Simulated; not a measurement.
# Screening length and gate-to-gate capacitance of a 1T-SnS₂ bilayer from the polarisability of its monolayer

When a layered semiconductor sits between two gates, its polarisation decides how much voltage a given gate charge requires. For two sheets of SnS₂ it is not obvious what thickness and permittivity to put into the capacitor formula. The polarisability of one free sheet avoids that choice and gives the stack's screening length, its capacitance and its equivalent oxide thickness. The first attempt at the capacitance below contains an error, which a check exposes and a second attempt corrects.

## Voltage across polarised sheets

Two wide plates a distance $d$ apart carry charge densities $\pm\sigma$. The displacement $D=\sigma$ is the same in every layer between them, and in the empty regions the field is $F_0=D/\varepsilon_0$. A sheet with induced dipole $p$ per cell area $A$ lowers the voltage by $p/(\varepsilon_0A)$. For small fields $p=\alpha F_0$, so the reduction is $F_0\ell$ with

$$\ell=\frac{\alpha}{\varepsilon_0A}.$$

A uniformly polarised sheet makes no field outside itself. Each sheet therefore feels the same $F_0$, and the lengths add, as for capacitors in series:

$$V=F_0\Big(d-\sum_i\ell_i\Big),\qquad \frac{C}{A}=\frac{\varepsilon_0}{d-\sum_i\ell_i}.$$

The approximation is to treat each sheet as laterally uniform and unchanged by its neighbour. For a slab of thickness $w$ and permittivity $\varepsilon$, the field inside is $F_0/\varepsilon$, hence $\ell=w(1-1/\varepsilon)$. Only this combination enters the voltage, so $w$ and $\varepsilon$ need not be known separately.

| quantity | symbol | value | unit | origin |
| --- | --- | --- | --- | --- |
| dipole of a cell per unit field along the normal, free 1T-SnS₂ monolayer, atoms held, small fields | $\alpha_a$ | 0.3076 | e Å²/V | computed [1] |
| area of its cell | $A_a$ | 11.64 | Å² | computed [1] |
| distance between the outermost atomic planes of the stack | $t$ | 8.904 | Å | computed [1] |
| area of the stack's cell | $A_s$ | 11.64 | Å² | computed [1] |
| distance between the mid-planes of neighbouring sheets | $d_{12}$ | 5.943 | Å | computed [2] |
| gap of the stack along its band path | $E_g$ | 1.343 | eV | computed [2] |
| distance from the outermost atoms to each gate's charge plane | $g$ | 5 | Å | chosen condition |
| relative permittivity of SiO₂ in the definition of the equivalent oxide thickness | $\varepsilon_{ox}$ | 3.9 | – | convention |

[1] Computed: unnamed code, plane-wave DFT, PBE-D3(BJ), built-in PAW; response to a field along the normal, atoms held.

[2] Computed: unnamed code, plane-wave DFT, PBE-D3(BJ), built-in PAW.

Constants: $\varepsilon_0$ = 8.8542×10⁻¹² F/m; $e$ = 1.6022×10⁻¹⁹ C.

## The screening length

In units suited to the polarisability, the vacuum permittivity is

$$\tilde\varepsilon_0=\frac{8.8542\times10^{-12}}{1.6022\times10^{-19}}\times10^{-10}=0.005526\ \frac{e}{\text{V Å}}.$$

One monolayer then has

$$\ell_a=\frac{\alpha_a}{\tilde\varepsilon_0A_a}=\frac{0.3076}{0.005526\times11.64}=4.782\ \text{Å},$$

and the two sheets together have

$$\ell=2\times4.782=9.564\ \text{Å}.$$

Spreading both dipoles over the stack's own cell changes nothing, because the areas are equal:

$$\ell'=\frac{2\times0.3076}{0.005526\times11.64}=9.564\ \text{Å}.$$

## First attempt at the capacitance

The stack fills the space between the plates, so its span $t=8.904$ Å is taken as their separation. Since a capacitance is positive, the magnitude of the difference is used:

$$\frac{C}{A}=\frac{8.8542\times10^{-12}}{|8.904-9.564|\times10^{-10}}\times100=13.42\ \text{µF/cm}^2,$$

where the factor 100 converts F/m² to µF/cm².

## The check and the repair

This capacitance belongs to a vacuum gap of 0.660 Å, less than the size of an atom. With its sign restored, the difference is $t-\ell=-0.660$ Å. The positively charged plate would lie at the lower potential, which is impossible for a passive dielectric. The absolute value had hidden the warning.

The fault is the length $t$. It runs from outermost nucleus to outermost nucleus, while the electrons that produce $\ell$ reach beyond both. Plates placed at $t$ would cut through the polarised charge. The gates actually stand 5 Å further out on each side, and these gaps are capacitors in series with the stack. The distance required is

$$d=t+2g=8.904+2\times5=18.90\ \text{Å},$$

which gives the vacuum-equivalent thickness

$$d_v=d-\ell=18.90-9.564=9.336\ \text{Å}.$$

The corrected capacitance is

$$\frac{C}{A}=\frac{8.8542\times10^{-12}}{9.336\times10^{-10}}\times100=0.9484\ \text{µF/cm}^2.$$

The SiO₂ layer of equal capacitance has the thickness

$$\mathrm{EOT}=\frac{3.9\times9.336}{10}=3.64\ \text{nm},$$

where the factor 10 converts Å to nm. The effective permittivity of the whole space between the gates is

$$\varepsilon_{\mathrm{eff}}=\frac{d}{d_v}=\frac{18.90}{9.336}=2.02.$$

| quantity | this estimate | held against | unit | estimate less reference |
| --- | --- | --- | --- | --- |
| screening length; reference: the whole stack in a field, dipole per area over ε₀ times the field | 9.564 | 9.616 (a) | Å | −0.052 (−0.5 %) |
| screening length with the stack's cell area | 9.564 | 9.616 (a) | Å | −0.052 (−0.5 %) |
| capacitance per area; reference: the same gates with the stack's own screening length | 0.9484 | 0.9537 (a) | µF/cm² | −0.0053 (−0.6 %) |

(a) Full calculation, as in [1].

## What the agreement shows

The reference is a density-functional calculation of the whole free bilayer in a uniform field, at the same PBE-D3(BJ) level as the monolayer. The sum of monolayer values falls short by 0.052 Å, or 0.5 %. The reference capacitance uses the same series formula, so its row repeats this test in another unit.

The uniform part of a sheet's dipole field vanishes outside it at any spacing. Only short-range effects can spoil the sum, chiefly the overlap of electron clouds between neighbouring layers. Overlap lets a field shift some charge from one sheet to the other, which would raise the stack's response. That has the right sign, but as the cause of so small a miss it remains a conjecture.

Two larger doubts concern the real material:

- **The functional.** PBE usually makes semiconductors too polarisable, and the comparison cannot reveal this because both sides share it. If each sheet is given the interlayer spacing as its thickness, the slab has $w=2d_{12}$, about 12 Å, and $\varepsilon$ near 5. An error of a tenth in $\varepsilon$ then changes $\ell$ by 2 to 3 %. Because $\ell$ and $d_v$ are nearly equal here, the capacitance changes by about the same percentage.
- **The atoms.** They were held fixed, whereas in a slow gate field the Sn and S ions also move and increase $\ell$. In the slab picture $\ell$ cannot exceed $w$, so $d_v$ cannot fall below about 7 Å. Within that picture the ionic part can raise the capacitance by at most about a third.

The oxide thickness mostly reflects the chosen gaps: moving both gates out by 1 Å adds about 0.8 nm to it. The screening length is the quantity that belongs to the bilayer and can be carried to another gate geometry.

## Range of validity

**Temperature and doping.** The stack must be free of mobile carriers. Its computed gap of 1.343 eV is far above the thermal energy at room temperature, so intrinsic carriers are negligible. Real SnS₂ is commonly n-type, however. Once electrons gather in the layer nearest a gate, they screen the field, and the capacitance is set by the distance to that layer and by the density of states.

**Field and number of sheets.** Between neighbouring mid-planes the voltage is $F_0(d_{12}-\ell_a)$, with $d_{12}-\ell_a=5.943-4.782=1.161$ Å. By this estimate it would match the gap at $F_0$ of the order of 1 V/Å. In the full calculation the gap narrows as the field grows, but the bilayer's dipole stays very nearly proportional to the field up to at least 0.4 V/Å. In a thicker stack the steps add up, and the limiting field falls. Beyond it, charge passes from the outer sheet on one side to that on the other.

**Lateral size and frequency.** The gates must be much wider than their separation, or fringe fields enter. The fixed-atom value applies above the lattice vibration frequencies and well below the electronic transitions; at lower frequencies the ionic response is added.

**Coupling.** The sum requires weakly overlapping sheets. Under strong compression the stack must be treated as one system. The gates here are ideal charge planes; real metal 5 Å away would allow tunnelling, and direct contact would also transfer charge and form an interface dipole.

Wall times in the study that this comes from, which may hold more runs than are used here (PBE-D3(BJ), SnS2, k-mesh 18×18×1, cutoff 420 eV), on shared hosts:

| run | atoms | hardware | runs | wall time |
| --- | --- | --- | --- | --- |
| SCF, bands and DOS | 6 | 4 threads of AMD EPYC 9R14 (Zen 4) | 1 | 9.9 s |
| SCF and bands | 6 | 4 threads of AMD EPYC 9R14 (Zen 4) | 10 | 10 to 11 s each |
| SCF, bands and DOS | 3 | 2 threads of AMD EPYC 9R45 (Zen 5) | 1 | 3.8 s |
| SCF and bands | 3 | 2 threads of AMD EPYC 9R45 (Zen 5) | 2 | 4.1 s each |
